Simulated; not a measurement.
**The arsenene bilayer (AB) under a gate**

Aim: charge, voltage and capacitance of the arsenene bilayer (AB) in a field-effect set-up.

Program: an electronic-structure code. Level of theory: plane-wave DFT, PBE-D3(BJ), built-in PAW. Results are calculated unless marked as measured.

## Step 1: The structure

The cell holds 4 atoms: 4 As. Cell: a = 3.610 Å, b = 3.610 Å, c = 42.600 Å, α = 90.0°, β = 90.0°, γ = 120.0°. Regions: layer 1: arsenene, 2 atoms (2 As); layer 2: arsenene, 2 atoms (2 As). Vacuum lies along c.

Coordinates:

```cif
data_structure
_symmetry_space_group_name_H-M 'P 1'
_symmetry_Int_Tables_number 1
_cell_length_a 3.6100
_cell_length_b 3.6100
_cell_length_c 42.6000
_cell_angle_alpha 90.000
_cell_angle_beta 90.000
_cell_angle_gamma 120.000
_cell_volume 480.79
loop_
_atom_site_label
_atom_site_type_symbol
_atom_site_fract_x
_atom_site_fract_y
_atom_site_fract_z
_atom_site_occupancy
As1 As 0.66667 0.33333 0.43192 1
As2 As 0.33333 0.66667 0.46479 1
As3 As 0.00000 0.00000 0.53521 1
As4 As 0.66667 0.33333 0.56808 1
```

## Step 2: Relaxing the slab

The starting cell is a guess, so the in-plane lattice and the atoms are relaxed first, with the slab cut off from its images along the normal.

File input.yaml:

```yaml
crystal:
  lattice:
    - [3.61, 0.0, 0.0]
    - [-1.805, 3.1263517077, 0.0]
    - [0.0, 0.0, 42.6000000002]
  atoms:
    - { symbol: As, position: [0.6666666667, 0.3333333333, 0.4319248826] }
    - { symbol: As, position: [0.3333333333, 0.6666666667, 0.4647887324] }
    - { symbol: As, position: [0.0, 0.0, 0.5352112676] }
    - { symbol: As, position: [0.6666666667, 0.3333333333, 0.5680751174] }
  periodic: [true, true, false]
kpoints:
  mp_grid: { grid: [12, 12, 1] }
hamiltonian:
  xc: pbe
  dispersion: d3bj
scf:
  occupations: { method: fermi_dirac, width: 0.05 }
  convergence: { dr2_threshold: 1.0e-09 }
relax:
  f_tol: 0.004
  max_steps: 90
  cell: {}
output:
  write_potential: true
  write_density: true
  volumetric_format: npy
```

On the command line:

```bash
$ dft run input.yaml --threads 4 --pin off --max-ram 12288MiB --backend cpu --events-out ev --progress --plain --runs-dir out
```

Numbers of over 12 decimals in the logs are rounded to 6 here.

Log:

```text
Warning: relax.cell: scf.convergence.dr2_threshold = 1e-9 eV is looser than the 1.60230732203e-10 eV advised for a relaxation that steers and ends on the stress (1e-10 eV for each atom of the cell: 4, times the square of relax.cell.stress_2d_tol = 0.05 N/m over 15.8 Å (the atoms' height at the walk's start and 5 Å past either face), 3.165e-2 GPa, over a crystal's default 0.05). What an SCF threshold leaves in a stress goes as its square root, and in the free energy as the threshold itself, and one threshold admits the most on a small cell: [figures from the program's tests cut] Set scf.convergence.dr2_threshold to 1.60230732203e-10 eV or tighter. [rest of the remark cut]
Engine: dft, aarch64-unknown-linux-gnu
Pseudopotentials: kind: paw
Pseudopotential: As, paw, valence charge 15, recommended cutoff 420 eV (normal), As.paw
Functional definition: PBE
  parameter kappa = 0.804
  parameter beta = 0.066725
  exchange = pbe_x(kappa = kappa, mu = beta*pi^2/3)
  correlation = pbe_c(beta = beta)
Crystal: 4 atoms, lattice volume = 480.789 Å³
Basis set: ecut = 420 eV, 9287 PW (Γ), exchange–correlation on 50×50×576 points (8 copies of the dense FFT grid, shifted against one another)
Bands: 36, of which v1, the nominal top of the filled ones, is band 30 counted from 1 (29 counted from 0)
Symmetry: 12 space group operations
Space group: P-3m1 (ITA 164), of the structure as read, at distance tolerance 7.8e-5 Å
k-points: 19 of 144
Non-local potential: As, projectors of the file, l = 0: 2, l = 1: 2, l = 2: 3, l = 3: 1
PAW form: soft (Blöchl's): semilocal exchange-correlation on the pseudo side does not see the compensation charge
PAW one-centre angular grid: As, 590 points (default); XC on 64 Gauss nodes
Initial density: superposition of atomic densities (neutral atoms: chi_scale 0, normalization atom), corrected by the library's trained network
Initial wavefunctions: pseudopotential atomic-orbital guess
Functional: x = pbe(κ = 0.804, μ = 0.219515), c = pbe(β = 0.066725)
SCF iter   1: F=—  HF=-19425.605281 eV  |F-HF|=—  |Δ(HF+E_count)|=         —  Δρ=7.95e-4  dr2=8.88e-3  ethr=1.77e-3  ⟨swp⟩=11.2  Hψ=3536  notcnv=0
preconditioner: auto → Resta (q_TF=auto, 1.929 Å⁻¹)  ε∞=1.7  [insulator: Δε(μ)=0.735 eV  Ē_g=8.755 eV  σ=0.050 eV  W_gap=1.00  n_scr=26 (ndim 8)  ℏωp=7.6 eV  f_vac=0.773  D(μ)=0.00/eV (n_scr^D=0)  ε∞_Penn≈1.7  vacuum switching on, ρ_ref=5.6e-3 e/Å³]
SCF iter   2: F=—  HF=-19425.603919 eV  |F-HF|=—  |Δ(HF+E_count)|=   1.36e-3  Δρ=7.56e-4  dr2=1.24e-2  ethr=1.48e-5  ⟨swp⟩=3.9  Hψ=1855  notcnv=0  defer=19
SCF iter   3: F=—  HF=-19425.602874 eV  |F-HF|=—  |Δ(HF+E_count)|=   1.04e-3  Δρ=3.46e-4  dr2=2.36e-3  ethr=1.48e-5  ⟨swp⟩=2.1  Hψ=851  notcnv=0  defer=19
SCF iter   4: F=—  HF=-19425.602940 eV  |F-HF|=—  |Δ(HF+E_count)|=   6.65e-5  Δρ=1.15e-4  dr2=1.49e-4  ethr=3.94e-6  ⟨swp⟩=2.4  Hψ=916  notcnv=0  defer=19
SCF iter   5: F=—  HF=-19425.602966 eV  |F-HF|=—  |Δ(HF+E_count)|=   2.55e-5  Δρ=4.74e-5  dr2=1.45e-5  ethr=2.49e-7  ⟨swp⟩=3.1  Hψ=1229  notcnv=0  defer=19
SCF iter   6: F=—  HF=-19425.602975 eV  |F-HF|=—  |Δ(HF+E_count)|=   8.57e-6  Δρ=1.19e-5  dr2=2.05e-6  ethr=2.42e-8  ⟨swp⟩=3.0  Hψ=1391  notcnv=0  defer=19
SCF iter   7: F=—  HF=-19425.603017 eV  |F-HF|=—  |Δ(HF+E_count)|=   4.24e-5  Δρ=5.36e-6  dr2=2.39e-7  ethr=3.41e-9  ⟨swp⟩=2.5  Hψ=1327  notcnv=0  defer=19
SCF iter   8: F=—  HF=-19425.603017 eV  |F-HF|=—  |Δ(HF+E_count)|=   1.50e-7  Δρ=1.49e-6  dr2=8.33e-9  ethr=3.98e-10  ⟨swp⟩=2.7  Hψ=1282  notcnv=0  defer=19
SCF iter   9: F=—  HF=-19425.603017 eV  |F-HF|=—  |Δ(HF+E_count)|=   7.01e-9  Δρ=5.69e-7  dr2=2.19e-9  ethr=1.39e-11  ⟨swp⟩=3.0  Hψ=1360  notcnv=0  defer=18
SCF iter  10: F=-19425.603017 eV  HF=-19425.603017 eV  |F-HF|=6.18e-11  |Δ(HF+E_count)|=   1.37e-9  Δρ=3.50e-8  dr2=6.00e-12  ethr=1.67e-12  ⟨swp⟩=9.8  Hψ=4309  notcnv=0
SCF 1 converged in 10 iterations: F = -19425.603017 eV  dr2 = 6.00e-12
  greatest PAW one-centre occupation: 0.999 electrons in one spin orbital (limit 2), on the As atom at site 2 (counted from 0), in its partial waves of l = 2
relax step   1: F+E_penalty+E_count = -19425.60301684 eV  Δ(F+E_penalty+E_count) = +0.000e0 eV  max|allowed force component| = 2.460e-1 eV/Å  Δτ_max = 0.0000 Å  P = -0.791 N/m  Ω = 480.789 Å³  fix = [c, alpha, beta]  reactions: c +0.000 N/m  (10 SCF iters, accepted)
Crystal: 4 atoms, lattice volume = 480.011 Å³
Basis set: ecut = 420 eV, 9275 PW (Γ), exchange–correlation on 50×50×576 points (8 copies of the dense FFT grid, shifted against one another)
Initial density: handed on by an earlier stage of this run
Initial wavefunctions: those handed on with the density
iter 1 solved again at ethr=1.24e-4 eV; its pass at ethr=3.10e-3 eV (dr2=7.46e-2 eV) is discarded
SCF iter   1: F=—  HF=-19425.617663 eV  |F-HF|=—  |Δ(HF+E_count)|=         —  Δρ=5.98e-3  dr2=7.51e-2  ethr=1.24e-4  ⟨swp⟩=2.0  Hψ=3802  notcnv=0
preconditioner: auto → LDOS  [insulator: Δε(μ)=0.387 eV  Ē_g=8.932 eV  σ=0.050 eV  W_gap=0.96  n_scr=26 (ndim 8)  ℏωp=7.6 eV  f_vac=0.783  D(μ)=0.09/eV (n_scr^D=2)  ε∞_Penn≈1.7  β→1.0]
SCF iter   2: F=—  HF=-19425.645307 eV  |F-HF|=—  |Δ(HF+E_count)|=   2.76e-2  Δρ=1.75e-3  dr2=1.39e-1  ethr=1.24e-4  ⟨swp⟩=3.3  Hψ=1139  notcnv=0
SCF iter   3: F=—  HF=-19425.642820 eV  |F-HF|=—  |Δ(HF+E_count)|=   2.49e-3  Δρ=1.81e-3  dr2=1.30e-1  ethr=1.24e-4  ⟨swp⟩=4.1  Hψ=1280  notcnv=0
SCF iter   4: F=—  HF=-19425.629288 eV  |F-HF|=—  |Δ(HF+E_count)|=   1.35e-2  Δρ=6.45e-4  dr2=1.64e-2  ethr=1.24e-4  ⟨swp⟩=2.3  Hψ=913  notcnv=0
SCF iter   5: F=—  HF=-19425.626940 eV  |F-HF|=—  |Δ(HF+E_count)|=   2.35e-3  Δρ=1.77e-4  dr2=1.15e-3  ethr=2.74e-5  ⟨swp⟩=2.3  Hψ=914  notcnv=0
SCF iter   6: F=—  HF=-19425.626783 eV  |F-HF|=—  |Δ(HF+E_count)|=   1.58e-4  Δρ=2.45e-5  dr2=2.18e-5  ethr=1.92e-6  ⟨swp⟩=2.3  Hψ=852  notcnv=0
SCF iter   7: F=—  HF=-19425.626782 eV  |F-HF|=—  |Δ(HF+E_count)|=   9.97e-7  Δρ=4.69e-6  dr2=1.78e-7  ethr=3.64e-8  ⟨swp⟩=3.7  Hψ=1267  notcnv=0
SCF iter   8: F=—  HF=-19425.626826 eV  |F-HF|=—  |Δ(HF+E_count)|=   4.46e-5  Δρ=1.29e-6  dr2=7.06e-9  ethr=2.97e-10  ⟨swp⟩=3.1  Hψ=1443  notcnv=0
SCF iter   9: F=-19425.626826 eV  HF=-19425.626826 eV  |F-HF|=5.24e-10  |Δ(HF+E_count)|=   1.31e-8  Δρ=2.12e-7  dr2=3.17e-10  ethr=1.67e-12  ⟨swp⟩=11.8  Hψ=4941  notcnv=0
SCF 2 converged in 9 iterations: F = -19425.626826 eV  dr2 = 3.17e-10
[...]
SCF iter   2: F=—  HF=-19425.651418 eV  |F-HF|=—  |Δ(HF+E_count)|=   1.59e-2  Δρ=1.16e-3  dr2=4.06e-2  ethr=1.47e-4  ⟨swp⟩=3.5  Hψ=1264  notcnv=0
SCF iter   3: F=—  HF=-19425.648456 eV  |F-HF|=—  |Δ(HF+E_count)|=   2.96e-3  Δρ=8.57e-4  dr2=2.66e-2  ethr=6.76e-5  ⟨swp⟩=3.5  Hψ=1252  notcnv=0
SCF iter   4: F=—  HF=-19425.645462 eV  |F-HF|=—  |Δ(HF+E_count)|=   2.99e-3  Δρ=3.03e-4  dr2=3.16e-3  ethr=4.43e-5  ⟨swp⟩=2.0  Hψ=835  notcnv=0
SCF iter   5: F=—  HF=-19425.644893 eV  |F-HF|=—  |Δ(HF+E_count)|=   5.69e-4  Δρ=9.69e-5  dr2=3.51e-4  ethr=5.26e-6  ⟨swp⟩=2.3  Hψ=866  notcnv=0
SCF iter   6: F=—  HF=-19425.644845 eV  |F-HF|=—  |Δ(HF+E_count)|=   4.80e-5  Δρ=1.64e-5  dr2=8.59e-6  ethr=5.85e-7  ⟨swp⟩=2.6  Hψ=889  notcnv=0
SCF iter   7: F=—  HF=-19425.644852 eV  |F-HF|=—  |Δ(HF+E_count)|=   6.43e-6  Δρ=3.33e-6  dr2=8.74e-8  ethr=1.43e-8  ⟨swp⟩=3.6  Hψ=1481  notcnv=0
SCF iter   8: F=—  HF=-19425.644897 eV  |F-HF|=—  |Δ(HF+E_count)|=   4.52e-5  Δρ=7.68e-7  dr2=1.04e-8  ethr=1.46e-10  ⟨swp⟩=3.1  Hψ=1436  notcnv=0
SCF iter   9: F=-19425.644897 eV  HF=-19425.644897 eV  |F-HF|=8.88e-10  |Δ(HF+E_count)|=   3.75e-9  Δρ=1.69e-7  dr2=2.87e-10  ethr=1.67e-12  ⟨swp⟩=9.6  Hψ=5444  notcnv=0
SCF 3 converged in 9 iterations: F = -19425.644897 eV  dr2 = 2.87e-10
relax step   3: F+E_penalty+E_count = -19425.64489689 eV  Δ(F+E_penalty+E_count) = -1.807e-2 eV  max|allowed force component| = 3.221e-2 eV/Å  Δτ_max = 0.1950 Å  P = +1.511 N/m  Ω = 483.439 Å³  energy of the carried Pulay correction = -6.658e-5 eV  fix = [c, alpha, beta]  reactions: c +0.000 N/m  (9 SCF iters, accepted)
[...]
relax step   4: F+E_penalty+E_count = -19425.64148825 eV  Δ(F+E_penalty+E_count) = +3.409e-3 eV  max|allowed force component| = 1.578e-1 eV/Å  Δτ_max = 0.1258 Å  P = +1.034 N/m  Ω = 492.901 Å³  energy of the carried Pulay correction = -3.014e-4 eV  fix = [c, alpha, beta]  (9 SCF iters, rejected (line search))
[...]
relax step   5: F+E_penalty+E_count = -19425.65797649 eV  Δ(F+E_penalty+E_count) = -1.308e-2 eV  max|allowed force component| = 3.467e-2 eV/Å  Δτ_max = 0.0304 Å  P = -0.287 N/m  Ω = 498.288 Å³  energy of the carried Pulay correction = -4.331e-4 eV  fix = [c, alpha, beta]  reactions: c -0.000 N/m  (9 SCF iters, accepted)
[...]
relax step   6: F+E_penalty+E_count = -19425.65900639 eV  Δ(F+E_penalty+E_count) = -1.030e-3 eV  max|allowed force component| = 8.898e-3 eV/Å  Δτ_max = 0.0140 Å  P = -0.034 N/m  Ω = 496.865 Å³  energy of the carried Pulay correction = -3.984e-4 eV  fix = [c, alpha, beta]  reactions: c -0.000 N/m  (7 SCF iters, accepted)
[...]
relax step   7: F+E_penalty+E_count = -19425.65906640 eV  Δ(F+E_penalty+E_count) = -6.001e-5 eV  max|allowed force component| = 2.291e-4 eV/Å  Δτ_max = 0.0053 Å  P = +0.019 N/m  Ω = 496.693 Å³  energy of the carried Pulay correction = -3.942e-4 eV  fix = [c, alpha, beta]  reactions: c +0.000 N/m  (7 SCF iters, accepted)
Initial wavefunctions: pseudopotential atomic-orbital guess (no wavefunctions were taken with the density)
iter 1 solved again at ethr=1.92e-7 eV; its pass at ethr=3.10e-3 eV (dr2=1.15e-4 eV) is discarded
SCF iter   1: F=—  HF=-19425.659349 eV  |F-HF|=—  |Δ(HF+E_count)|=         —  Δρ=1.60e-5  dr2=1.27e-7  ethr=1.92e-7  ⟨swp⟩=5.5  Hψ=6159  notcnv=0
SCF iter   2: F=—  HF=-19425.659508 eV  |F-HF|=—  |Δ(HF+E_count)|=   1.59e-4  Δρ=3.42e-6  dr2=4.65e-8  ethr=2.11e-10  ⟨swp⟩=5.0  Hψ=2119  notcnv=0
SCF iter   3: F=—  HF=-19425.659505 eV  |F-HF|=—  |Δ(HF+E_count)|=   2.56e-6  Δρ=1.26e-6  dr2=4.68e-9  ethr=7.76e-11  ⟨swp⟩=2.5  Hψ=1324  notcnv=0
SCF iter   4: F=—  HF=-19425.659507 eV  |F-HF|=—  |Δ(HF+E_count)|=   2.17e-6  Δρ=3.28e-7  dr2=2.77e-9  ethr=1.67e-12  ⟨swp⟩=16.4  Hψ=5626  notcnv=0
SCF iter   5: F=-19425.659508 eV  HF=-19425.659507 eV  |F-HF|=2.60e-8  |Δ(HF+E_count)|=   1.42e-7  Δρ=1.20e-7  dr2=9.04e-11  ethr=1.67e-12  ⟨swp⟩=7.0  Hψ=4042  notcnv=0
SCF 8 converged in 5 iterations: F = -19425.659508 eV  dr2 = 9.04e-11
relax step   8: F+E_penalty+E_count = -19425.65950752 eV  Δ(F+E_penalty+E_count) = -4.411e-4 eV  max|allowed force component| = 1.790e-4 eV/Å  Δτ_max = 0.0000 Å  P = +0.023 N/m  Ω = 496.693 Å³  fix = [c, alpha, beta]  reactions: c +0.000 N/m  stress off target by 2.35e-2 N/m on what of the cell is left free  SCF on the basis re-selected at this cell (its energy is not comparable with the rows above)  (5 SCF iters)
basis re-selected at this cell: Δ(F+E_penalty+E_count) = -4.411e-4 eV, ΔP = +0.005 N/m vs the last step (what re-selecting the basis moved, of the pressure what is left beyond the Pulay correction that the steps carried, after the strain that the cell walked since its last selection, with what the two solves' SCF thresholds leave and, on support functions, any second-order correction that the steps lacked; it is no m [...]
WARN: The input density's exchange-correlation potential varies sharply where the density is thin. Do not read a vacuum level from v_tot or v_xc, or from such a field of the output density. On a cell that repeats whose density bears no net charge and no dipole along the vacuum's axis use v_es (v_loc + v_h of the components); under efield.dipole_correction with no amplitude use v_es + v_field, which holds any external [...]
SCF converged after 5 iterations
Free energy (F): -19425.659508 eV
Harris-Foulkes:  -19425.659507 eV  (|F-HF|=2.60e-8)
Internal energy: -19425.653982 eV  (E = F + TS)
E sigma→0 (E₀):  -19425.656745 eV
Entropy (-TS):   -0.005526 eV (-1.381 meV/atom)
Fermi energy:    -4.144359 eV
--- Per-component energies (eV) ---
  E_band       = -1833.799820
  E_kinetic    = 409.623739
  E_local      = -241340.830346  (includes V_loc(G=0)·N_el)
  E_nonlocal   = -2682.834269
  E_hartree    = 120582.159854
  E_xc         = -316.420783
  E_vxc        = -316.059882  (∫ρ·V_xc dr)
  E_paw        = -7338.347806  (= ΣΔE_a)
  E_vpaw       = 931.981487  (= ΣTr[D̂ρ^β])
  E_aug_tail   = 0.000027  (compensation charges beyond the density's cutoff)
  E_ewald      = 111262.212769
  E_disp       = -1.217168  (pairwise vdW)
  E_smearing   = -0.005526  (= −TS)
  E_closure    = -0.000000  (closes the sum)
  Σ components = -19425.659508   (vs F -19425.659508, Δ=0.00e0)
--- Forces (eV/Å), atoms counted from 1 ---
  atom   1  As     0.00000000     0.00000000     0.00007390
  atom   2  As     0.00000000    -0.00000000     0.00017901
  atom   3  As     0.00000000     0.00000000    -0.00017901
  atom   4  As    -0.00000000    -0.00000000    -0.00007390
  max |Σ_I F_I| component: 2.89e-19 eV/Å
--- 2D stress c σ (N/m, compression-positive) ---
        0.023479      -0.000000       0.000000
       -0.000000       0.023479       0.000000
        0.000000       0.000000       0.000000
  P = ½ c Tr σ = 0.0235 N/m
--- Band table (eV; the first three rows and the last of 19) ---
  k-point 0: bands = [... 26 lower, -5.8475, -5.6612, -5.6612, -4.5956, -3.9935, -2.7127, -2.7127, -2.1070, ... 2 higher]
  k-point 1: bands = [... 26 lower, -6.1665, -6.1270, -5.7595, -4.2173, -3.4788, -2.8052, -2.5165, -1.9919, ... 2 higher]
  k-point 2: bands = [... 26 lower, -6.6385, -6.1685, -6.1019, -4.8083, -3.2980, -2.4446, -2.1451, -1.6843, ... 2 higher]
  k-point 18: bands = [... 26 lower, -8.0949, -7.4922, -7.4922, -6.7803, -2.9336, -2.9336, -1.8831, -0.1070, ... 2 higher]
  the weakly bound empty levels are not read free of the cell's end (no_gap_told)
--- Relaxed structure (7 steps of the walk, 6 accepted, 1 SCFs on fresh bases) ---
  F+E_penalty+E_count = -19425.65950752 eV   max|allowed force component| = 1.790e-4 eV/Å   (the final SCF, on the basis selected at the relaxed cell)
  cell:  # Å, volume = 496.6934 Å³
    - [3.669223, 0.0, 0]
    - [-1.834611, 3.177640, 0]
    - [0, 0, 42.6000000002]
  atoms:
    - { symbol: As, position: [0.666667, 0.333333, 0.442200] }
    - { symbol: As, position: [0.333333, 0.666667, 0.473787] }
    - { symbol: As, position: [2.312964634097213e-18, 1.387778780943004e-17, 0.526213] }
    - { symbol: As, position: [0.666667, 0.333333, 0.557800] }
```

It took 46 s on 4 threads of Arm Neoverse V1, shared host; peak memory 1 GiB.

Step by step:

| step | energy less that of the first step (eV) | largest force component (eV/Å) | volume (Å³) |
| --- | --- | --- | --- |
| 1 | 0.0000 | 0.2460 | 480.79 |
| 2 | -0.0238 | 0.1289 | 480.01 |
| 3 | -0.0419 | 0.0322 | 483.44 |
| 4 | -0.0385 | 0.1578 | 492.90 |
| 5 | -0.0550 | 0.0347 | 498.29 |
| 6 | -0.0560 | 0.0089 | 496.87 |
| 7 | -0.0560 | 0.0002 | 496.69 |
| 8* | -0.0565 | 0.0002 | 496.69 |

Relaxation steps marked * repeat the geometry before them on a plane-wave basis chosen anew for their cell, so energy and pressure can jump there. Relaxation step 4 was tried and not accepted.

Forces are held to the 12 operations that the run works with; a distortion that breaks them can't arise in this run.

| cell as run | before | after | change |
| --- | --- | --- | --- |
| a (Å) | 3.610 | 3.669 | +1.6 % |
| b (Å) | 3.610 | 3.669 | +1.6 % |

The atoms that moved most (Å, along periodic axes as changes of fractional coordinates times the final cell, across vacuum about the mean position):

| atom | dx | dy | dz | length |
| --- | --- | --- | --- | --- |
| As4 | 0.000 | 0.000 | -0.438 | 0.438 |
| As1 | 0.000 | 0.000 | 0.438 | 0.438 |
| As2 | 0.000 | 0.000 | 0.383 | 0.383 |
| As3 | 0.000 | 0.000 | -0.383 | 0.383 |

The relaxed structure:

```cif
data_structure
_symmetry_space_group_name_H-M 'P 1'
_symmetry_Int_Tables_number 1
_cell_length_a 3.6692
_cell_length_b 3.6692
_cell_length_c 42.6000
_cell_angle_alpha 90.000
_cell_angle_beta 90.000
_cell_angle_gamma 120.000
_cell_volume 496.69
loop_
_atom_site_label
_atom_site_type_symbol
_atom_site_fract_x
_atom_site_fract_y
_atom_site_fract_z
_atom_site_occupancy
As1 As 0.66667 0.33333 0.44220 1
As2 As 0.33333 0.66667 0.47379 1
As3 As 0.00000 0.00000 0.52621 1
As4 As 0.66667 0.33333 0.55780 1
```

Numbers from this step:

| Property | Result |
| --- | --- |
| energy at zero smearing | -19425.6567 eV |

The lattice constant a goes from 3.610 to 3.669 Å.

(Continued in part 2 of 4.)

[Logs are printed without paths, hosts, clocks, repeated set-up lines and the standing remarks that a program may print on its own settings, such as how far it seeks lower states.]

[Hosts, paths, dates, database ids (printed as entryN), source tags and the programs' standing remarks are cut or masked in the printed files.]

[Maps of the electrostatic potential energy from the program leave out the sawtooth potential of an applied field or a dipole correction, so their vacuum need not be flat; planar profiles and work functions include it.]
